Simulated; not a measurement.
## Lattice dynamics of Cs3N (model cell, started as anti-ReO3 type)

How does Cs3N (model cell, started as anti-ReO3 type) vibrate, and is this structure a minimum?

Program: an electronic-structure code. Level of theory: DFT PBE, scalar-relativistic, plane waves, PAW. Results are calculated unless marked as measured.

The structure was built from a prototype and need not be the compound's stable phase.

### 1. Starting point

The structure is cubic, space group Pm-3m (No. 221). Conventional cell: a = 5.634 Å, b = 5.634 Å, c = 5.634 Å, α = 90.00°, β = 90.00°, γ = 90.00°. N has 6 Cs at 2.82 Å nearest. Cs has 2 N at 2.82 Å nearest. Farther neighbours and most contacts between anions are not listed.

### 2. Bringing the structure to rest, k-mesh 8×8×8

The cell and atoms are relaxed, since residual forces and stress would shift the frequencies.

input.yaml

```yaml
crystal:
  lattice:
    - [5.634, 0.0, 0.0]
    - [0.0, 5.634, 0.0]
    - [0.0, 0.0, 5.634]
  atoms:
    - { symbol: "N", position: [0.0, 0.0, 0.0] }
    - { symbol: Cs, position: [0.5, 0.0, 0.0] }
    - { symbol: Cs, position: [0.0, 0.5, 0.0] }
    - { symbol: Cs, position: [0.0, 0.0, 0.5] }
kpoints:
  mp_grid: { grid: [8, 8, 8] }
hamiltonian:
  xc: pbe
scf:
  occupations: { method: gaussian, width: 0.1 }
output:
  forces: true
  stress: true
  eigenvalues: true
  write_density: true
  write_potential: true
  elf: true
  volumetric_format: npy
relax:
  adjacent_minimum: "off"
  f_tol: 0.005
  max_steps: 80
  cell: { stress_tol: 0.05 }
```

On the command line:

```sh
dft run input.yaml --threads 4 --pin off --max-ram 7168MiB --backend cpu --events-out ev --progress --plain --runs-dir out
```

Numbers of over 12 decimals in the logs are rounded to 6 here.

Output:

```text
Engine: dft, aarch64-unknown-linux-gnu
Pseudopotentials: kind: paw
Pseudopotential: N, paw, valence charge 5, recommended cutoff 420 eV (normal), N.paw
Pseudopotential: Cs, paw, valence charge 9, recommended cutoff 420 eV (normal), Cs.paw
Functional definition: PBE
  parameter kappa = 0.804
  parameter beta = 0.066725
  exchange = pbe_x(kappa = kappa, mu = beta*pi^2/3)
  correlation = pbe_c(beta = beta)
Crystal: 4 atoms, lattice volume = 178.834 Å³
Basis set: ecut = 420 eV, 3431 PW (Γ), exchange–correlation on 80×80×80 points (8 copies of the dense FFT grid, shifted against one another)
Bands: 20, of which v1, the nominal top of the filled ones, is band 16 counted from 1 (15 counted from 0)
Symmetry: 48 space group operations
Space group: Pm-3m (ITA 221), of the structure as read, at distance tolerance 5.6e-5 Å
k-points: 35 of 512
Non-local potential: N, projectors of the file, l = 0: 2, l = 1: 2, l = 2: 1
Non-local potential: Cs, projectors of the file, l = 0: 3, l = 1: 2, l = 2: 2, l = 3: 2
PAW form: soft (Blöchl's): semilocal exchange-correlation on the pseudo side does not see the compensation charge
PAW one-centre angular grid: N, 110 points (default); XC on 64 Gauss nodes
PAW one-centre angular grid: Cs, 194 points (default); XC on 64 Gauss nodes
Initial density: superposition of atomic densities (neutral atoms: chi_scale 0, normalization atom), corrected by the library's trained network
Initial wavefunctions: pseudopotential atomic-orbital guess
Functional: x = pbe(κ = 0.804, μ = 0.219515), c = pbe(β = 0.066725)
SCF iter   1: F=—  HF=-17394.451142 eV  |F-HF|=—  |Δ(HF+E_count)|=         —  Δρ=4.66e-2  dr2=1.13e1  ethr=1.77e-3  ⟨swp⟩=7.5  Hψ=3936  notcnv=0
preconditioner: auto → Kerker (q_TF=auto, 2.048 Å⁻¹)  [metal: Δε(μ)=0.044 eV  Ē_g=8.939 eV  σ=0.100 eV  W_gap=0.24  n_scr=26 (ndim 8)  ℏωp=14.2 eV  f_vac=0.005  D(μ)=2.69/eV (n_scr^D=18)]
SCF iter   2: F=—  HF=-17393.537211 eV  |F-HF|=—  |Δ(HF+E_count)|=   9.14e-1  Δρ=1.14e-2  dr2=2.32e-1  ethr=1.77e-3  ⟨swp⟩=2.4  Hψ=1584  notcnv=0  defer=2
SCF iter   3: F=—  HF=-17393.514585 eV  |F-HF|=—  |Δ(HF+E_count)|=   2.26e-2  Δρ=3.56e-3  dr2=8.36e-2  ethr=7.24e-4  ⟨swp⟩=1.9  Hψ=865  notcnv=0
SCF iter   4: F=—  HF=-17393.505351 eV  |F-HF|=—  |Δ(HF+E_count)|=   9.23e-3  Δρ=5.10e-3  dr2=8.26e-2  ethr=2.61e-4  ⟨swp⟩=1.5  Hψ=723  notcnv=0
SCF iter   5: F=—  HF=-17393.500810 eV  |F-HF|=—  |Δ(HF+E_count)|=   4.54e-3  Δρ=1.77e-3  dr2=2.10e-2  ethr=2.58e-4  ⟨swp⟩=2.0  Hψ=797  notcnv=0
SCF iter   6: F=—  HF=-17393.500075 eV  |F-HF|=—  |Δ(HF+E_count)|=   7.35e-4  Δρ=1.13e-3  dr2=8.25e-3  ethr=6.55e-5  ⟨swp⟩=1.3  Hψ=825  notcnv=0
SCF iter   7: F=—  HF=-17393.499585 eV  |F-HF|=—  |Δ(HF+E_count)|=   4.90e-4  Δρ=1.85e-4  dr2=1.18e-4  ethr=2.58e-5  ⟨swp⟩=1.6  Hψ=731  notcnv=0
SCF iter   8: F=—  HF=-17393.499558 eV  |F-HF|=—  |Δ(HF+E_count)|=   2.74e-5  Δρ=7.54e-5  dr2=4.00e-5  ethr=3.69e-7  ⟨swp⟩=2.0  Hψ=1144  notcnv=0
SCF iter   9: F=—  HF=-17393.499615 eV  |F-HF|=—  |Δ(HF+E_count)|=   5.79e-5  Δρ=2.18e-5  dr2=3.80e-6  ethr=1.25e-7  ⟨swp⟩=1.0  Hψ=700  notcnv=0
SCF iter  10: F=—  HF=-17393.499615 eV  |F-HF|=—  |Δ(HF+E_count)|=   1.38e-7  Δρ=8.14e-6  dr2=4.66e-7  ethr=1.19e-8  ⟨swp⟩=1.0  Hψ=701  notcnv=0
SCF iter  11: F=-17393.499615 eV  HF=-17393.499615 eV  |F-HF|=1.34e-8  |Δ(HF+E_count)|=   1.02e-8  Δρ=1.93e-6  dr2=2.03e-8  ethr=3.13e-10  ⟨swp⟩=8.3  Hψ=4471  notcnv=0
SCF 1 converged in 11 iterations: F = -17393.499615 eV  dr2 = 2.03e-8
  greatest PAW one-centre occupation: 0.928 electrons in one spin orbital (limit 2), on the Cs atom at site 1 (counted from 0), in its partial waves of l = 0
relax step   1: F+E_penalty+E_count = -17393.49961521 eV  Δ(F+E_penalty+E_count) = +0.000e0 eV  max|allowed force component| = 3.525e-30 eV/Å  Δτ_max = 0.0000 Å  P = +3.390 GPa  Ω = 178.834 Å³  (11 SCF iters, dr2 threshold 1.00e-7 eV, accepted)
Crystal: 4 atoms, lattice volume = 206.284 Å³
Basis set: ecut = 420 eV, 3959 PW (Γ), exchange–correlation on 80×80×80 points (8 copies of the dense FFT grid, shifted against one another)
Initial density: handed on by an earlier stage of this run
Initial wavefunctions: those handed on with the density
SCF iter   1: F=—  HF=-17393.918752 eV  |F-HF|=—  |Δ(HF+E_count)|=         —  Δρ=1.60e-2  dr2=1.33e0  ethr=3.10e-3  ⟨swp⟩=6.8  Hψ=3621  notcnv=0
preconditioner: auto → Kerker (q_TF=auto, 2.000 Å⁻¹)  [metal: Δε(μ)=0.012 eV  Ē_g=8.952 eV  σ=0.100 eV  W_gap=0.07  n_scr=26 (ndim 8)  ℏωp=13.2 eV  f_vac=0.000  D(μ)=8.98/eV (n_scr^D=80)]
SCF iter   2: F=—  HF=-17393.863695 eV  |F-HF|=—  |Δ(HF+E_count)|=   5.51e-2  Δρ=5.94e-3  dr2=1.53e-1  ethr=3.10e-3  ⟨swp⟩=1.0  Hψ=980  notcnv=0
SCF iter   3: F=—  HF=-17393.857293 eV  |F-HF|=—  |Δ(HF+E_count)|=   6.40e-3  Δρ=1.00e-3  dr2=3.75e-3  ethr=4.78e-4  ⟨swp⟩=1.0  Hψ=700  notcnv=0
SCF iter   4: F=—  HF=-17393.858345 eV  |F-HF|=—  |Δ(HF+E_count)|=   1.05e-3  Δρ=5.74e-4  dr2=2.16e-3  ethr=1.17e-5  ⟨swp⟩=2.1  Hψ=941  notcnv=0
SCF iter   5: F=—  HF=-17393.858308 eV  |F-HF|=—  |Δ(HF+E_count)|=   3.73e-5  Δρ=1.05e-4  dr2=6.38e-5  ethr=6.76e-6  ⟨swp⟩=1.0  Hψ=700  notcnv=0
SCF iter   6: F=—  HF=-17393.858282 eV  |F-HF|=—  |Δ(HF+E_count)|=   2.61e-5  Δρ=2.32e-5  dr2=2.43e-6  ethr=1.99e-7  ⟨swp⟩=2.1  Hψ=824  notcnv=0
SCF iter   7: F=-17393.858282 eV  HF=-17393.858282 eV  |F-HF|=8.49e-8  |Δ(HF+E_count)|=   6.95e-7  Δρ=4.91e-6  dr2=1.25e-7  ethr=1.25e-9  ⟨swp⟩=11.8  Hψ=5774  notcnv=0
SCF 2 converged in 7 iterations: F = -17393.858282 eV  dr2 = 1.25e-7
  greatest PAW one-centre occupation: 0.928 electrons in one spin orbital (limit 2), on the Cs atom at site 3 (counted from 0), in its partial waves of l = 0
relax step   2: F+E_penalty+E_count = -17393.85828246 eV  Δ(F+E_penalty+E_count) = -3.587e-1 eV  max|allowed force component| = 8.793e-31 eV/Å  Δτ_max = 0.0000 Å  P = +1.117 GPa  Ω = 206.284 Å³  energy of the carried Pulay correction = -7.688e-3 eV  (7 SCF iters, dr2 threshold 4.00e-7 eV, accepted)
Crystal: 4 atoms, lattice volume = 223.065 Å³
Basis set: ecut = 420 eV, 4385 PW (Γ), exchange–correlation on 80×80×80 points (8 copies of the dense FFT grid, shifted against one another)
iter 1 solved again at ethr=9.45e-4 eV; its pass at ethr=3.10e-3 eV (dr2=3.02e-1 eV) is discarded
SCF iter   1: F=—  HF=-17393.937729 eV  |F-HF|=—  |Δ(HF+E_count)|=         —  Δρ=7.18e-3  dr2=3.03e-1  ethr=9.45e-4  ⟨swp⟩=1.1  Hψ=4241  notcnv=0
preconditioner: auto → Kerker (q_TF=auto, 1.974 Å⁻¹)  [metal: Δε(μ)=0.009 eV  Ē_g=8.870 eV  σ=0.100 eV  W_gap=0.05  n_scr=26 (ndim 8)  ℏωp=12.7 eV  f_vac=0.000  D(μ)=9.21/eV (n_scr^D=80)]
SCF iter   2: F=—  HF=-17393.924560 eV  |F-HF|=—  |Δ(HF+E_count)|=   1.32e-2  Δρ=2.56e-3  dr2=3.53e-2  ethr=9.45e-4  ⟨swp⟩=1.0  Hψ=700  notcnv=0
SCF iter   3: F=—  HF=-17393.923275 eV  |F-HF|=—  |Δ(HF+E_count)|=   1.28e-3  Δρ=3.07e-4  dr2=4.02e-4  ethr=1.10e-4  ⟨swp⟩=1.0  Hψ=700  notcnv=0
SCF iter   4: F=—  HF=-17393.923581 eV  |F-HF|=—  |Δ(HF+E_count)|=   3.06e-4  Δρ=2.05e-4  dr2=2.37e-4  ethr=1.26e-6  ⟨swp⟩=2.0  Hψ=1263  notcnv=0
SCF iter   5: F=—  HF=-17393.923429 eV  |F-HF|=—  |Δ(HF+E_count)|=   1.52e-4  Δρ=8.73e-5  dr2=6.10e-5  ethr=7.41e-7  ⟨swp⟩=1.0  Hψ=700  notcnv=0
SCF iter   6: F=—  HF=-17393.923435 eV  |F-HF|=—  |Δ(HF+E_count)|=   5.68e-6  Δρ=1.75e-5  dr2=3.89e-6  ethr=1.91e-7  ⟨swp⟩=1.5  Hψ=725  notcnv=0
SCF iter   7: F=—  HF=-17393.923435 eV  |F-HF|=—  |Δ(HF+E_count)|=   2.43e-7  Δρ=5.46e-6  dr2=4.27e-7  ethr=1.22e-8  ⟨swp⟩=1.5  Hψ=724  notcnv=0
SCF iter   8: F=-17393.923435 eV  HF=-17393.923435 eV  |F-HF|=2.14e-8  |Δ(HF+E_count)|=  2.26e-10  Δρ=2.72e-6  dr2=4.47e-8  ethr=1.25e-9  ⟨swp⟩=10.2  Hψ=5066  notcnv=0
SCF 3 converged in 8 iterations: F = -17393.923435 eV  dr2 = 4.47e-8
relax step   3: F+E_penalty+E_count = -17393.92343497 eV  Δ(F+E_penalty+E_count) = -6.515e-2 eV  max|allowed force component| = 4.980e-30 eV/Å  Δτ_max = 0.0000 Å  P = +0.252 GPa  Ω = 223.065 Å³  energy of the carried Pulay correction = -1.187e-2 eV  (8 SCF iters, dr2 threshold 4.00e-7 eV, accepted)
[...]
relax step   4: F+E_penalty+E_count = -17393.92641687 eV  Δ(F+E_penalty+E_count) = -2.982e-3 eV  max|allowed force component| = 1.619e-30 eV/Å  Δτ_max = 0.0000 Å  P = -0.028 GPa  Ω = 229.712 Å³  energy of the carried Pulay correction = -1.344e-2 eV  (7 SCF iters, dr2 threshold 1.58e-7 eV, accepted)
[...]
relax step   5: F+E_penalty+E_count = -17393.97359320 eV  Δ(F+E_penalty+E_count) = -4.718e-2 eV  max|allowed force component| = 9.532e-31 eV/Å  Δτ_max = 0.0000 Å  P = +0.218 GPa  Ω = 229.712 Å³  stress off target by 2.18e-1 GPa  SCF on the basis re-selected at this cell (its energy is not comparable with the rows above)  (8 SCF iters)
[...]
relax step   6: F+E_penalty+E_count = -17393.97659383 eV  Δ(F+E_penalty+E_count) = -3.001e-3 eV  max|allowed force component| = 1.669e-30 eV/Å  Δτ_max = 0.0000 Å  P = +0.049 GPa  Ω = 235.095 Å³  energy of the carried Pulay correction = -1.439e-3 eV  (6 SCF iters, dr2 threshold 1.19e-7 eV, accepted)
[...]
relax step   7: F+E_penalty+E_count = -17393.97636859 eV  Δ(F+E_penalty+E_count) = +2.252e-4 eV  max|allowed force component| = 2.145e-30 eV/Å  Δτ_max = 0.0000 Å  P = +0.002 GPa  Ω = 236.701 Å³  energy of the carried Pulay correction = -1.919e-3 eV  (9 SCF iters, accepted)
iter 1 solved again at ethr=2.08e-6 eV; its pass at ethr=3.10e-3 eV (dr2=6.65e-4 eV) is discarded
SCF iter   1: F=—  HF=-17393.978317 eV  |F-HF|=—  |Δ(HF+E_count)|=         —  Δρ=5.77e-5  dr2=4.89e-6  ethr=2.08e-6  ⟨swp⟩=3.0  Hψ=5459  notcnv=0
preconditioner: auto → Kerker (q_TF=auto, 1.955 Å⁻¹)  [metal: Δε(μ)=0.008 eV  Ē_g=8.852 eV  σ=0.100 eV  W_gap=0.04  n_scr=26 (ndim 8)  ℏωp=12.3 eV  f_vac=0.000  D(μ)=8.82/eV (n_scr^D=80)]
SCF iter   2: F=—  HF=-17393.978360 eV  |F-HF|=—  |Δ(HF+E_count)|=   4.29e-5  Δρ=2.54e-5  dr2=3.94e-7  ethr=1.53e-8  ⟨swp⟩=2.2  Hψ=1138  notcnv=0
SCF iter   3: F=—  HF=-17393.978330 eV  |F-HF|=—  |Δ(HF+E_count)|=   2.98e-5  Δρ=4.37e-6  dr2=6.25e-9  ethr=1.23e-9  ⟨swp⟩=2.0  Hψ=1168  notcnv=0
SCF iter   4: F=—  HF=-17393.978330 eV  |F-HF|=—  |Δ(HF+E_count)|=   6.62e-8  Δρ=5.99e-7  dr2=4.61e-10  ethr=1.95e-11  ⟨swp⟩=2.0  Hψ=1180  notcnv=0
iter 5 did not close the SCF: its close was put off for the readings that it lacked (scf_convergence_deferred on its scf_iter line)
SCF iter   5: F=-17393.978330 eV  HF=-17393.978330 eV  |F-HF|=3.64e-12  |Δ(HF+E_count)|=  7.17e-10  Δρ=5.86e-8  dr2=1.34e-11  ethr=1.44e-12  ⟨swp⟩=2.0  Hψ=1153  notcnv=0
SCF iter   6: F=-17393.978330 eV  HF=-17393.978330 eV  |F-HF|=3.64e-12  |Δ(HF+E_count)|=  1.09e-11  Δρ=2.02e-8  dr2=5.97e-12  ethr=1.00e-12  ⟨swp⟩=5.2  Hψ=3352  notcnv=0
SCF 8 converged in 6 iterations: F = -17393.978330 eV  dr2 = 5.97e-12
relax step   8: F+E_penalty+E_count = -17393.97832977 eV  Δ(F+E_penalty+E_count) = -1.961e-3 eV  max|allowed force component| = 2.587e-30 eV/Å  Δτ_max = 0.0000 Å  P = +0.004 GPa  Ω = 236.701 Å³  stress off target by 3.51e-3 GPa  SCF on the basis re-selected at this cell (its energy is not comparable with the rows above)  (6 SCF iters)
basis re-selected at this cell: Δ(F+E_penalty+E_count) = -1.961e-3 eV, ΔP = +0.001 GPa vs the last step (what re-selecting the basis moved, of the pressure what is left beyond the Pulay correction that the steps carried, after the strain that the cell walked since its last selection, with what the two solves' SCF thresholds leave and, on support functions, any second-order correction that the steps lacked; it is no m [...]
SCF converged after 6 iterations
Free energy (F): -17393.978330 eV
Harris-Foulkes:  -17393.978330 eV  (|F-HF|=3.64e-12)
Internal energy: -17393.934240 eV  (E = F + TS)
E sigma→0 (E₀):  -17393.956285 eV
Entropy (-TS):   -0.044090 eV (-11.022 meV/atom)
Fermi energy:    3.950821 eV
--- Per-component energies (eV) ---
  E_band       = -211.325495
  E_kinetic    = 550.815619
  E_local      = -1493.545948  (includes V_loc(G=0)·N_el)
  E_nonlocal   = 137.092010
  E_hartree    = 563.569141
  E_xc         = -580.980172
  E_vxc        = -452.997296  (∫ρ·V_xc dr)
  E_paw        = -15326.188769  (= ΣΔE_a)
  E_vpaw       = -79.828317  (= ΣTr[D̂ρ^β])
  E_aug_tail   = 0.000080  (compensation charges beyond the density's cutoff)
  E_ewald      = -1244.696202
  E_smearing   = -0.044090  (= −TS)
  E_closure    = -0.000000  (closes the sum)
  Σ components = -17393.978330   (vs F -17393.978330, Δ=0.00e0)
--- Forces (eV/Å), atoms counted from 1 ---
  atom   1  N     -0.00000000     0.00000000     0.00000000
  atom   2  Cs    -0.00000000     0.00000000     0.00000000
  atom   3  Cs     0.00000000    -0.00000000     0.00000000
  atom   4  Cs     0.00000000     0.00000000    -0.00000000
  max |Σ_I F_I| component: 3.32e-30 eV/Å
--- Stress (GPa, compression-positive) ---
        0.003508       0.000000       0.000000
        0.000000       0.003508       0.000000
        0.000000       0.000000       0.003508
  P = ⅓ Tr σ = 0.0035 GPa (0.035 kbar)
--- Band table (eV; the first three rows and the last of 35) ---
  k-point 0: bands = [... 12 lower, -5.3717, 2.7725, 4.1333, 4.1333, 4.1333, 4.9996, 4.9996, 5.9445]
  k-point 1: bands = [... 12 lower, -5.3334, 2.8580, 3.9851, 4.1140, 4.1140, 4.9681, 5.1058, 5.9855]
  k-point 2: bands = [... 12 lower, -5.2310, 3.0914, 3.6735, 4.0723, 4.0723, 4.8152, 5.4058, 6.0719]
  k-point 34: bands = [... 12 lower, -4.8616, 2.8686, 2.8686, 2.8686, 3.9872, 6.2149, 6.2149, 6.2149]
--- Relaxed structure (6 steps of the walk, 6 accepted, 2 SCFs on fresh bases) ---
  F+E_penalty+E_count = -17393.97832977 eV   max|allowed force component| = 2.587e-30 eV/Å   (the final SCF, on the basis selected at the relaxed cell)
  cell:  # Å, volume = 236.7006 Å³
    - [6.185856, 0, 0]
    - [0, 6.185856, 0]
    - [0, 0, 6.185856]
  atoms:
    - { symbol: N, position: [0, 0, 0] }
    - { symbol: Cs, position: [0.5, 0, 0] }
    - { symbol: Cs, position: [0, 0.5, 0] }
    - { symbol: Cs, position: [0, 0, 0.5] }
```

Wall time 44 s (4 threads of Arm Neoverse N1, shared host); peak memory 0.61 GiB.

Relaxation path:

| step | energy less that of the first step (eV) | largest force component (eV/Å) | pressure (GPa) | volume (Å³) |
| --- | --- | --- | --- | --- |
| 1 | 0.0000 | 0.0000 | 3.39 | 178.83 |
| 2 | -0.3587 | 0.0000 | 1.12 | 206.28 |
| 3 | -0.4238 | 0.0000 | 0.25 | 223.07 |
| 4 | -0.4268 | 0.0000 | -0.03 | 229.71 |
| 5* | -0.4740 | 0.0000 | 0.22 | 229.71 |
| 6 | -0.4770 | 0.0000 | 0.05 | 235.10 |
| 7 | -0.4768 | 0.0000 | 0.00 | 236.70 |
| 8* | -0.4787 | 0.0000 | 0.00 | 236.70 |

Relaxation steps marked * repeat the geometry before them on a plane-wave basis chosen anew for their cell, so energy and pressure can jump there.

Forces are held to the 48 operations that the run works with; a distortion that breaks them can't arise in this run.

| conventional cell, symmetrised | before | after | change |
| --- | --- | --- | --- |
| a (Å) | 5.634 | 6.186 | +9.8 % |
| b (Å) | 5.634 | 6.186 | +9.8 % |
| c (Å) | 5.634 | 6.186 | +9.8 % |
| volume (Å³/atom) | 44.71 | 59.18 | +32.4 % |

Final coordinates:

```cif
data_structure
_symmetry_space_group_name_H-M 'P 1'
_symmetry_Int_Tables_number 1
_cell_length_a 6.1859
_cell_length_b 6.1859
_cell_length_c 6.1859
_cell_angle_alpha 90.000
_cell_angle_beta 90.000
_cell_angle_gamma 90.000
_cell_volume 236.70
loop_
_atom_site_label
_atom_site_type_symbol
_atom_site_fract_x
_atom_site_fract_y
_atom_site_fract_z
_atom_site_occupancy
N1 N 0.00000 0.00000 0.00000 1
Cs2 Cs 0.50000 0.00000 0.00000 1
Cs3 Cs 0.00000 0.50000 0.00000 1
Cs4 Cs 0.00000 0.00000 0.50000 1
```

Numbers from this step:

```
pressure          : 0.003508 GPa
volume per atom   : 59.18 Å³
gap on the k-mesh : 0 eV
```

Electrostatic potential energy in the ac plane at fractional y = 0.000, with atoms of N and Cs within 0.2 Å of it. With pseudopotentials it is smooth inside the atoms' cores, unlike the true potential.

Ten even steps from '0' (-23 eV) to '9' (8 eV), each cell a mean:
```
01899610110379950
47999730001589995
99999864235789999
99999887777899999
78899888888899887
24688888888888753
00368899999887510
10058899999887301
10058899999887201
00168899999887400
01578899999888631
66888888888888876
99999888888899999
99999876556899999
79999851003689998
04999610000489971
00799600110279940
```
Columns run along a (6.2 Å; values clipped at the 3rd and 97th percentile), rows up along c (6.2 Å). Atoms in or near the plane, at fractional coordinates: N at (0.00, 0.00), Cs at (0.50, 0.00), Cs at (0.00, 0.50).

Valence density in the ac plane at fractional y = 0.000, with atoms of N and Cs within 0.2 Å of it. It is the smooth field of the valence electrons, not physical close to the nuclei.

Ten even steps from '0' (0.0 e/Å³) to '9' (3.5 e/Å³), each cell a mean:
```
85100122113100027
32000012332100012
00000001111000000
00000000000000000
00000000000000000
21000000000000011
22100000000000123
12210000000000131
02210000000000131
23200000000000122
22100000000000012
10000000000000001
00000000000000000
00000000110000000
21000012221000001
63100023222100025
96200122012200038
```
Columns run along a (6.2 Å), rows up along c (6.2 Å). Atoms in or near the plane, at fractional coordinates: N at (0.00, 0.00), Cs at (0.50, 0.00), Cs at (0.00, 0.50).

ELF in the ac plane at fractional y = 0.000, with atoms of N and Cs within 0.2 Å of it. It is the smooth field of the valence electrons, not physical close to the nuclei.

Ten even steps from '_' (0.02) to '@' (0.87), each cell a mean:
```
++%%%%==..##@@**..--%%@@--..**@@##
@@@@##--..++@@@@%%%%@@%%::..++%%@@
****==::__--##@@@@@@@@++....--++**
......______--**####++::____......
==--::________..::::..______..::--
@@@@##==..________________::++%%@@
%%@@@@%%--______________..++@@@@%%
..++@@@@++______________::##@@%%--
__==@@@@++..____..______::##@@%%..
==%%@@%%==______________..**@@@@**
@@@@@@**::________________--##@@@@
##**==..________..__________--++##
......______::==++++--..______....
==----..__..**%%@@@@%%==____::--==
%%%%**--..==@@@@@@@@@@##::..==##%%
##@@%%--..**@@%%==++@@@@--..**@@%%
::##%%==..##@@==__..%%@@==..**@@++
```
Columns run along a (6.2 Å), rows up along c (6.2 Å). Atoms in or near the plane, at fractional coordinates: N at (0.00, 0.00), Cs at (0.50, 0.00), Cs at (0.00, 0.50).

In this step the volume went from 44.71 to 59.18 Å³/atom.

### 3. Relaxation, k-mesh 6×6×6

The relaxation is repeated from its end, on the mesh and smearing that suit the cell and gap now reached.

input.yaml: that of step 2 with these lines changed.

```diff
@@ -2,5 +2,5 @@
   lattice:
-    - [5.634, 0.0, 0.0]
-    - [0.0, 5.634, 0.0]
-    - [0.0, 0.0, 5.634]
+    - [6.1858559433, 0.0, 0.0]
+    - [0.0, 6.1858559433, 0.0]
+    - [0.0, 0.0, 6.1858559433]
   atoms:
@@ -11,3 +11,3 @@
 kpoints:
-  mp_grid: { grid: [8, 8, 8] }
+  mp_grid: { grid: [6, 6, 6] }
 hamiltonian:
```

Output:

```text
[...]
Crystal: 4 atoms, lattice volume = 236.701 Å³
Basis set: ecut = 420 eV, 4625 PW (Γ), exchange–correlation on 90×90×90 points (8 copies of the dense FFT grid, shifted against one another)
Bands: 20, of which v1, the nominal top of the filled ones, is band 16 counted from 1 (15 counted from 0)
Symmetry: 48 space group operations
[...]
k-points: 20 of 216
[...]
--- Relaxed structure (1 steps of the walk, 1 accepted, 1 SCFs on fresh bases) ---
[...]
cell:  # Å, volume = 236.7006 Å³
    - [6.1858559433, 0.0, 0.0]
    - [0.0, 6.1858559433, 0.0]
    - [0.0, 0.0, 6.1858559433]
  atoms:
    - { symbol: N, position: [0.0, 0.0, 0.0] }
    - { symbol: Cs, position: [0.5, 0.0, 0.0] }
    - { symbol: Cs, position: [0.0, 0.5, 0.0] }
    - { symbol: Cs, position: [0.0, 0.0, 0.5] }
[key lines of the parts left out:]
SCF converged after 7 iterations
Free energy (F): -17393.985524 eV
Fermi energy:    3.964531 eV
P = ⅓ Tr σ = -0.0235 GPa (-0.235 kbar)
```

The job ended after 9.1 s (4 threads; peak memory 0.57 GiB; 34 s of CPU time).

Little changed from the start: no atom moved by 0.005 Å and no cell edge by 0.1 %.

Numbers from this step:

| Property | Result |
| --- | --- |
| pressure | -0.02350 GPa |

In this step the volume went from 59.18 to 59.18 Å³/atom.

(Continued in part 2 of 2.)

[Logs are printed without paths, hosts, clocks, repeated set-up lines and the standing remarks that a program may print on its own settings, such as how far it seeks lower states.]

[Hosts, paths, dates, database ids (printed as entryN), source tags and the programs' standing remarks are cut or masked in the printed files.]
